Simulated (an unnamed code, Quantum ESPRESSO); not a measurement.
# Ba(100), 5 layers: capacitance across a vacuum gap, part 5 of 6

Aim: potential against charge for Ba(100), 5 layers facing a metal electrode, and the capacitance that follows.

Quantum ESPRESSO 7.5; plane-wave DFT, PBE, GBRV ultrasoft pseudopotentials; geometry by the unnamed code with PAW datasets.

So far. Step 8 (Ground state: charge 0.1512 e): Gauss's law asks for a slope of 180.95 q/A = 1.086 eV/Å in the gap; the run gives 1.087. Step 10 (Ground state: constant Fermi level -3.5 eV): Gauss's law asks for a slope of 180.95 q/A = 0.328 eV/Å in the gap; the run gives 0.329.

## (11) Ground state: constant Fermi level -5.0 eV

mu1.in

```
&control
  prefix = 'mu1'
  outdir = './out'
  pseudo_dir = './pseudo'
  calculation = 'scf'
  tprnfor = .true.
/
&system
  ibrav = 0
  nat = 5
  ntyp = 1
  ecutwfc = 40
  ecutrho = 200
  occupations = 'smearing'
  smearing = 'mv'
  degauss = 0.02
  assume_isolated = 'esm'
  esm_bc = 'bc3'
  lgcscf = .true.
  gcscf_mu = -5.0
  gcscf_conv_thr = 0.001
/
&electrons
  conv_thr = 1e-09
  mixing_beta = 0.2
  electron_maxstep = 160
  mixing_mode = 'TF'
  diagonalization = 'rmm-davidson'
  diago_rmm_conv = .false.
  diago_full_acc = .true.
/
ATOMIC_SPECIES
  Ba  137.3270  ba_pbe_v1.uspp.F.UPF
CELL_PARAMETERS angstrom
  5.02000000000000 0.00000000000000 0.00000000000000
  0.00000000000000 5.02000000000000 0.00000000000000
  0.00000000000000 0.00000000000000 25.04000000000000
ATOMIC_POSITIONS crystal
  Ba  0.000000000000 0.000000000000 -0.141506077366
  Ba  0.500000000000 0.500000000000 -0.041266460766
  Ba  0.000000000000 0.000000000000 0.058973155834
  Ba  0.500000000000 0.500000000000 0.156875453567
  Ba  0.000000000000 0.000000000000 0.261314384075
K_POINTS automatic
  6 6 1 0 0 0
```

Started as:

```sh
$ OMP_NUM_THREADS=1 mpirun -n 4 pw.x -nk 2 -in mu1.in > mu1.out
```

The log of the run:

```text
[banner, memory and clock lines left out]
Program PWSCF v.7.5 starts
[...]
Message from routine iosys:
[...]
Message from routine setup:
[...]
number of electrons       =        50.00
     number of Kohn-Sham states=           30
     kinetic-energy cutoff     =      40.0000  Ry
     charge density cutoff     =     200.0000  Ry
[...]
number of k points=    10  Marzari-Vanderbilt smearing, width (Ry)=  0.0200
[...]
Dense  grid:   203501 G-vectors     FFT dimensions: (  45,  45, 216)
[...]
negative rho (up, down):  4.771E-01 0.000E+00
     Starting wfcs are   65 randomized atomic wfcs
[...]
negative rho (up, down):  4.706E-01 0.000E+00
[...]
estimated scf accuracy    <       0.02274356 Ry
[...]
the Fermi energy          =      -4.77275181 eV
[...]
negative rho (up, down):  4.628E-01 0.000E+00
[...]
estimated scf accuracy    <       0.00983267 Ry
[...]
the Fermi energy          =      -4.41445475 eV
[...]
negative rho (up, down):  4.616E-01 0.000E+00
[...]
estimated scf accuracy    <       0.00808309 Ry
[...]
the Fermi energy          =      -4.61582762 eV
[...]
negative rho (up, down):  4.544E-01 0.000E+00
[...]
estimated scf accuracy    <       0.00493947 Ry
[...]
the Fermi energy          =      -4.50975058 eV
[...]
negative rho (up, down):  4.417E-01 0.000E+00
[...]
estimated scf accuracy    <       0.00304202 Ry
[...]
the Fermi energy          =      -4.80053626 eV
[...]
negative rho (up, down):  4.458E-01 0.000E+00
[...]
estimated scf accuracy    <       0.00169234 Ry
[...]
the Fermi energy          =      -4.86105950 eV
[...]
negative rho (up, down):  4.475E-01 0.000E+00
[...]
estimated scf accuracy    <       0.00069358 Ry
[...]
the Fermi energy          =      -4.82856749 eV
[...]
negative rho (up, down):  4.464E-01 0.000E+00
[...]
estimated scf accuracy    <       0.00033044 Ry
[...]
the Fermi energy          =      -4.84699927 eV
[...]
negative rho (up, down):  4.463E-01 0.000E+00
[...]
estimated scf accuracy    <       0.00010353 Ry
[...]
the Fermi energy          =      -4.90377654 eV
[...]
negative rho (up, down):  4.468E-01 0.000E+00
[...]
estimated scf accuracy    <       0.00010186 Ry
[...]
the Fermi energy          =      -4.92902417 eV
[...]
negative rho (up, down):  4.469E-01 0.000E+00
[...]
estimated scf accuracy    <       0.00002664 Ry
[...]
the Fermi energy          =      -4.93756932 eV
[...]
negative rho (up, down):  4.463E-01 0.000E+00
[...]
estimated scf accuracy    <       0.00002754 Ry
[...]
the Fermi energy          =      -4.94253235 eV
[...]
negative rho (up, down):  4.459E-01 0.000E+00
[...]
estimated scf accuracy    <       0.00001695 Ry
[...]
the Fermi energy          =      -4.94948357 eV
[...]
negative rho (up, down):  4.460E-01 0.000E+00
[...]
estimated scf accuracy    <       0.00000855 Ry
[...]
the Fermi energy          =      -4.97180362 eV
[...]
negative rho (up, down):  4.462E-01 0.000E+00
[...]
estimated scf accuracy    <       0.00000398 Ry
[...]
the Fermi energy          =      -4.97819739 eV
[...]
negative rho (up, down):  4.461E-01 0.000E+00
[...]
estimated scf accuracy    <       0.00000248 Ry
[...]
the Fermi energy          =      -4.98488916 eV
[...]
negative rho (up, down):  4.461E-01 0.000E+00
[...]
estimated scf accuracy    <       0.00000137 Ry
[...]
the Fermi energy          =      -4.98702835 eV
[...]
negative rho (up, down):  4.461E-01 0.000E+00
[...]
estimated scf accuracy    <       0.00000099 Ry
[...]
the Fermi energy          =      -4.98912774 eV
[...]
negative rho (up, down):  4.461E-01 0.000E+00
[...]
estimated scf accuracy    <       0.00000062 Ry
[...]
the Fermi energy          =      -4.99219281 eV
[...]
negative rho (up, down):  4.462E-01 0.000E+00
[...]
estimated scf accuracy    <       0.00000066 Ry
[...]
the Fermi energy          =      -4.99551279 eV
[...]
negative rho (up, down):  4.461E-01 0.000E+00
[...]
estimated scf accuracy    <       0.00000019 Ry
[...]
the Fermi energy          =      -4.99897479 eV
[...]
negative rho (up, down):  4.461E-01 0.000E+00
[...]
estimated scf accuracy    <       0.00000010 Ry
[...]
the Fermi energy          =      -4.99978702 eV
[...]
negative rho (up, down):  4.461E-01 0.000E+00
[...]
estimated scf accuracy    <       0.00000009 Ry
[...]
the Fermi energy          =      -5.00133941 eV
[...]
negative rho (up, down):  4.461E-01 0.000E+00
[...]
estimated scf accuracy    <       0.00000005 Ry
[...]
the Fermi energy          =      -5.00112717 eV
[...]
negative rho (up, down):  4.461E-01 0.000E+00
[...]
estimated scf accuracy    <       0.00000002 Ry
[...]
the Fermi energy          =      -5.00089774 eV
[...]
negative rho (up, down):  4.461E-01 0.000E+00
[...]
estimated scf accuracy    <       0.00000001 Ry
[...]
the Fermi energy          =      -5.00069581 eV
[...]
negative rho (up, down):  4.461E-01 0.000E+00
[...]
estimated scf accuracy    <          8.6E-09 Ry
[...]
the Fermi energy          =      -5.00050176 eV
[...]
negative rho (up, down):  4.461E-01 0.000E+00
[...]
estimated scf accuracy    <          5.5E-09 Ry
[...]
the Fermi energy          =      -5.00043321 eV
[...]
negative rho (up, down):  4.461E-01 0.000E+00
[...]
estimated scf accuracy    <          3.3E-09 Ry
[...]
the Fermi energy          =      -5.00023602 eV
[...]
negative rho (up, down):  4.461E-01 0.000E+00
[...]
estimated scf accuracy    <          1.0E-09 Ry
[...]
the Fermi energy          =      -4.99999608 eV
[...]
negative rho (up, down):  4.461E-01 0.000E+00
[...]
the Fermi energy is    -5.0000 ev
!    total energy              =    -351.32779329 Ry
     estimated scf accuracy    <          3.4E-10 Ry
!    total charge of GC-SCF    =       0.09989544 e
     smearing contrib. (-TS)   =      -0.00066284 Ry
     internal energy E=F+TS    =    -351.32713045 Ry
[...]
one-electron contribution =  -11894.69847123 Ry
     hartree contribution      =    5937.61983157 Ry
     xc contribution           =    -137.84167507 Ry
     ewald contribution        =    5743.62989518 Ry
[...]
convergence has been achieved in  31 iterations
     negative rho (up, down):  4.461E-01 0.000E+00
[...]
Total force =     0.006304     Total SCF correction =     0.000084
[...]
```

Numbers from this step:

- Fermi energy: -5 eV
- charge found by GC-SCF: 0.09990 e
- vacuum line at the lower end of the cell, over the Fermi level: 2.366 eV
- slope of the potential above: 0.7187 eV/Å
- vacuum line at the upper end of the cell, over the Fermi level: 5.001 eV

Gauss's law asks for a slope of 180.95 q/A = 0.717 eV/Å in the gap; the run gives 0.719.

## (12) Self-consistent run: between two electrodes with a field of -0.004 Ry/bohr

bc2 puts electrodes at both ends of the cell; esm_efield times the cell length sets the bias between them, and the slab stays neutral.

bc2.in

```
&control
  prefix = 'bc2'
  outdir = './out'
  pseudo_dir = './pseudo'
  calculation = 'scf'
  tprnfor = .true.
/
&system
  ibrav = 0
  nat = 5
  ntyp = 1
  ecutwfc = 40
  ecutrho = 200
  occupations = 'smearing'
  smearing = 'mv'
  degauss = 0.02
  assume_isolated = 'esm'
  esm_bc = 'bc2'
  esm_efield = -0.004
/
&electrons
  conv_thr = 1e-07
  mixing_beta = 0.4
  electron_maxstep = 120
  mixing_mode = 'local-TF'
/
ATOMIC_SPECIES
  Ba  137.3270  ba_pbe_v1.uspp.F.UPF
CELL_PARAMETERS angstrom
  5.02000000000000 0.00000000000000 0.00000000000000
  0.00000000000000 5.02000000000000 0.00000000000000
  0.00000000000000 0.00000000000000 25.04000000000000
ATOMIC_POSITIONS crystal
  Ba  0.000000000000 0.000000000000 -0.201410230721
  Ba  0.500000000000 0.500000000000 -0.101170614121
  Ba  0.000000000000 0.000000000000 -0.000930997521
  Ba  0.500000000000 0.500000000000 0.096971300212
  Ba  0.000000000000 0.000000000000 0.201410230721
K_POINTS automatic
  6 6 1 0 0 0
```

Started as:

```sh
$ OMP_NUM_THREADS=1 mpirun -n 4 pw.x -nk 2 -in bc2.in > bc2.out
```

The log of the run:

```text
[banner, memory and clock lines left out]
Program PWSCF v.7.5 starts
[citation notice left out]

[...]
Message from routine setup:
[...]
bravais-lattice index     =            0
     lattice parameter (alat)  =       9.4864  a.u.
     unit-cell volume          =    4258.3206 (a.u.)^3
     number of atoms/cell      =            5
     number of atomic types    =            1
     number of electrons       =        50.00
     number of Kohn-Sham states=           30
     kinetic-energy cutoff     =      40.0000  Ry
     charge density cutoff     =     200.0000  Ry
     scf convergence threshold =      1.0E-07
     mixing beta               =       0.4000
     number of iterations used =            8  local-TF  mixing
     Exchange-correlation= SLA  PW   PBE  PBE
                           (   1   4   3   4   0   0   0)

     Effective Screening Medium Method
     Boundary Conditions: Metal-Slab-Metal
     total charge in unit cell        =   0.0000
     field strength                   =  -0.0040 Ry/a.u.
     grid points for fit at edges     =        4

[...]
PseudoPot. # 1 for Ba read from file:
     ./pseudo/ba_pbe_v1.uspp.F.UPF
     Pseudo is Ultrasoft + core correction, Zval = 10.0
     Generated by new atomic code, or converted to UPF format
     Using radial grid of  907 points,  7 beta functions with:
                l(1) =   0
                l(2) =   0
                l(3) =   1
                l(4) =   1
                l(5) =   2
                l(6) =   2
                l(7) =   3
     Q(r) pseudized with  6 coefficients,  rinner =    1.700   1.700   1.700
                                                       1.700   1.700   1.700
                                                       1.700

     atomic species   valence    mass     pseudopotential
     Ba               10.00   137.32700     Ba( 1.00)

      8 Sym. Ops. (no inversion) found

[...]
number of k points=    10  Marzari-Vanderbilt smearing, width (Ry)=  0.0200
[...]
Dense  grid:   203501 G-vectors     FFT dimensions: (  45,  45, 216)

     Smooth grid:   145351 G-vectors     FFT dimensions: (  40,  40, 192)

     Initial potential from superposition of free atoms

     starting charge      49.9250, renormalised to      50.0000

     negative rho (up, down):  4.765E-01 0.000E+00
     Starting wfcs are   65 randomized atomic wfcs

     Self-consistent Calculation

     iteration #  1     ecut=    40.00 Ry     beta= 0.40
     Davidson diagonalization with overlap
     ethr =  1.00E-02,  avg # of iterations =  1.1

     negative rho (up, down):  4.645E-01 0.000E+00

     total energy              =    -351.32267044 Ry
     estimated scf accuracy    <       2.51103174 Ry

     iteration #  2     ecut=    40.00 Ry     beta= 0.40
[...]
negative rho (up, down):  4.456E-01 0.000E+00

[...]
total energy              =    -351.25309569 Ry
     estimated scf accuracy    <       1.26552057 Ry

     iteration #  3     ecut=    40.00 Ry     beta= 0.40
[...]
negative rho (up, down):  4.315E-01 0.000E+00

[...]
total energy              =    -351.18053019 Ry
     estimated scf accuracy    <       0.45152381 Ry

     iteration #  4     ecut=    40.00 Ry     beta= 0.40
[...]
negative rho (up, down):  4.373E-01 0.000E+00

[...]
total energy              =    -351.17262839 Ry
     estimated scf accuracy    <       0.20669682 Ry

     iteration #  5     ecut=    40.00 Ry     beta= 0.40
[...]
c_bands:  1 eigenvalues not converged
     c_bands:  3 eigenvalues not converged
     c_bands:  3 eigenvalues not converged
     c_bands:  2 eigenvalues not converged
[...]
negative rho (up, down):  4.494E-01 0.000E+00

[...]
total energy              =    -351.24423284 Ry
     estimated scf accuracy    <       2.31121713 Ry

     iteration #  6     ecut=    40.00 Ry     beta= 0.40
[...]
negative rho (up, down):  4.486E-01 0.000E+00

[...]
total energy              =    -351.28356792 Ry
     estimated scf accuracy    <       0.23025692 Ry

[...]
iteration # 49     ecut=    40.00 Ry     beta= 0.40
[...]
negative rho (up, down):  4.455E-01 0.000E+00

[...]
total energy              =    -351.31977882 Ry
     estimated scf accuracy    <       0.00000026 Ry

     iteration # 50     ecut=    40.00 Ry     beta= 0.40
[...]
negative rho (up, down):  4.455E-01 0.000E+00

[...]
total energy              =    -351.31977198 Ry
     estimated scf accuracy    <       0.00000015 Ry

     iteration # 51     ecut=    40.00 Ry     beta= 0.40
[...]
c_bands:  4 eigenvalues not converged
[...]
negative rho (up, down):  4.455E-01 0.000E+00

[...]
total energy              =    -351.31977302 Ry
     estimated scf accuracy    <       0.00000018 Ry

     iteration # 52     ecut=    40.00 Ry     beta= 0.40
[...]
negative rho (up, down):  4.455E-01 0.000E+00

[...]
End of self-consistent calculation

          k = 0.0000 0.0000 0.0000 ( 18323 PWs)   bands (ev):

   -33.2694 -33.2113 -32.5485 -32.5085 -32.4895 -18.4611 -18.4089 -18.3535
   -18.3535 -18.3053 -18.3053 -17.8130 -17.7752 -17.7752 -17.7411 -17.6330
   -17.6330 -17.5851 -17.5393 -17.5393  -6.2401  -5.6911  -4.9030  -4.2073
    -4.1208  -4.1146  -3.7508  -3.1852  -3.1289  -2.8026

          k = 0.0000 0.1667 0.0000 ( 18239 PWs)   bands (ev):

   -33.2687 -33.2105 -32.5443 -32.5081 -32.4921 -18.4607 -18.4093 -18.3741
   -18.3506 -18.3267 -18.3017 -17.8289 -17.8164 -17.7595 -17.7035 -17.6682
   -17.6331 -17.5577 -17.5571 -17.5542  -5.9964  -5.4872  -4.7638  -4.1276
    -4.0189  -3.9447  -3.6384  -3.1883  -3.0648  -2.8000

[...]
the Fermi energy is    -3.6970 ev

!    total energy              =    -351.31976785 Ry
     estimated scf accuracy    <       0.00000009 Ry
     smearing contrib. (-TS)   =      -0.00075667 Ry
     internal energy E=F+TS    =    -351.31901118 Ry

     The total energy is F=E-TS. E is the sum of the following terms:
     one-electron contribution =   -5594.72838672 Ry
     hartree contribution      =    2790.01895873 Ry
     xc contribution           =    -137.86344990 Ry
     ewald contribution        =    2591.25386670 Ry

     convergence has been achieved in  52 iterations

     negative rho (up, down):  4.455E-01 0.000E+00

     Forces acting on atoms (cartesian axes, Ry/au):

     atom    1 type  1   force =     0.00000000    0.00000000   -0.00349408
     atom    2 type  1   force =     0.00000000    0.00000000    0.00442713
     atom    3 type  1   force =     0.00000000    0.00000000   -0.00171427
     atom    4 type  1   force =     0.00000000    0.00000000   -0.00013676
     atom    5 type  1   force =     0.00000000    0.00000000    0.00068332

     Total force =     0.005936     Total SCF correction =     0.000925
     SCF correction compared to forces is large: reduce conv_thr to get better values

[...]
```

This step gave:

- Fermi energy: -3.697 eV
- slope of the potential below: 0.2630 eV/Å
- vacuum line at the lower end of the cell, over the Fermi level: 1.130 eV
- slope of the potential above: 0.2718 eV/Å
- vacuum line at the upper end of the cell, over the Fermi level: 3.699 eV

Electrostatic potential energy of an electron; zero at the Fermi level. Table of potential energy, planar mean by z:

```csv
z (Å),"potential energy, planar mean (eV)"
-12.5,1.13
-12.0,1.26
-11.5,1.40
-11.0,1.53
-10.5,1.66
-10.0,1.79
-9.5,1.92
-9.0,2.03
-8.5,2.11
-8.0,2.14
-7.5,2.06
-7.0,1.77
-6.5,1.07
-6.0,-0.687
-5.5,-3.02
-5.0,-3.75
-4.5,-2.93
-4.0,-1.03
-3.5,-1.05
-3.0,-2.70
-2.5,-3.24
-2.0,-2.53
-1.5,-0.820
-1.0,-1.01
-0.5,-2.78
0.0,-3.39
0.5,-2.71
1.0,-1.05
1.5,-1.27
2.0,-2.88
2.5,-3.23
3.0,-2.29
3.5,-0.537
4.0,-0.791
4.5,-2.83
5.0,-3.73
5.5,-3.07
6.0,-0.783
6.5,0.969
7.0,1.73
7.5,2.14
8.0,2.39
8.5,2.58
9.0,2.73
9.5,2.87
10.0,3.01
10.5,3.15
11.0,3.29
11.5,3.42
12.0,3.56
```

The set field of -0.103 V/Å over 25.0 Å is a bias of 2.58 V; the two ends of the cell differ by 2.57 eV. The slope in the vacuum is 0.272 eV/Å in size, more than the set field, because the slab carries little of the drop.

(Continued in part 6 of 6.)

[Logs are printed without paths, hosts, clocks, repeated set-up lines and the standing remarks that a program may print on its own settings, such as how far it seeks lower states.]

[Hosts, paths, dates, database ids (printed as entryN), source tags and the programs' standing remarks are cut or masked in the printed files.]

[Maps of the electrostatic potential energy from the unnamed code leave out the sawtooth potential of an applied field or a dipole correction, so their vacuum need not be flat; planar profiles and work functions include it.]
